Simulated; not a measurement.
Records of electronic-structure calculations.

```json
{"subject": "Li2SbCN (built on the sites of a database entry of Li2CN2): from the cell to its phonons", "lattice_ang": [[-2.5206, 2.5206, 4.9141], [2.5206, -2.5206, 4.9141], [2.5206, 2.5206, -4.9141]], "atoms": [["Li", 0.7627, 0.2627, 0.5], ["Li", 0.2627, 0.7627, 0.5], ["C", 0.9623, 0.9623, 0.0], ["Sb", 0.1711, 0.1711, 1.0], ["N", 0.8411, 0.8411, 0.0]], "method": "DFT PBEsol, scalar-relativistic, plane waves, norm-conserving pseudopotentials", "program": "unnamed code", "settings_of_one_run": "cutoff 1142.88 eV, 8×8×8 k-mesh, fixed occupations, PAW set nc", "cost": "1 run, 26 min in all on 4 threads of Arm Neoverse V1, shared host (the runs of this entry)", "notes": "The structure was built from a prototype and need not be the compound’s stable phase. Spin-orbit coupling is left out, which can matter for the heavy elements here. The starting cell was built on a prototype and not taken from a measurement, so the phase need not exist. With the macroscopic field of the longitudinal modes the top of the zone-centre spectrum lies at 1992 cm⁻¹, against 1959 cm⁻¹ without it. Averaged over orientations, the strongest Raman line at 532 nm and 300 K is at 1959 cm⁻¹, among the modes without the field; their longitudinal partners can be Raman active too. The tensors are the static, non-resonant ones, while 532 nm light (2.33 eV) lies above the computed gap. These are harmonic frequencies at zero temperature: anharmonic shifts, linewidths and thermal expansion are left out.", "results": {"space_group_within_0p01_a": "I4mm", "volume_per_atom": "25.0 Å³", "gap_on_the_k_mesh": "1.85 eV", "highest_optical_mode_at_the_zone_centre_no_lo_to_term": "1959 cm⁻¹", "top_of_the_zone_centre_spectrum_with_the_field": "1992 cm⁻¹", "lowest_optical_zone_centre_mode": "-229 cm⁻¹", "mean_high_frequency_dielectric_constant": "3.54", "largest_born_charge_third_of_the_trace": "-1.57 e", "imaginary_modes_at_gamma_the_only_wavevector_solved": "yes"}}
```

[Logs are printed without paths, hosts, clocks, repeated set-up lines and the standing remarks that a program may print on its own settings, such as how far it seeks lower states.]

[Hosts, paths, dates, database ids (printed as entryN), source tags and the programs' standing remarks are cut or masked in the printed files.]
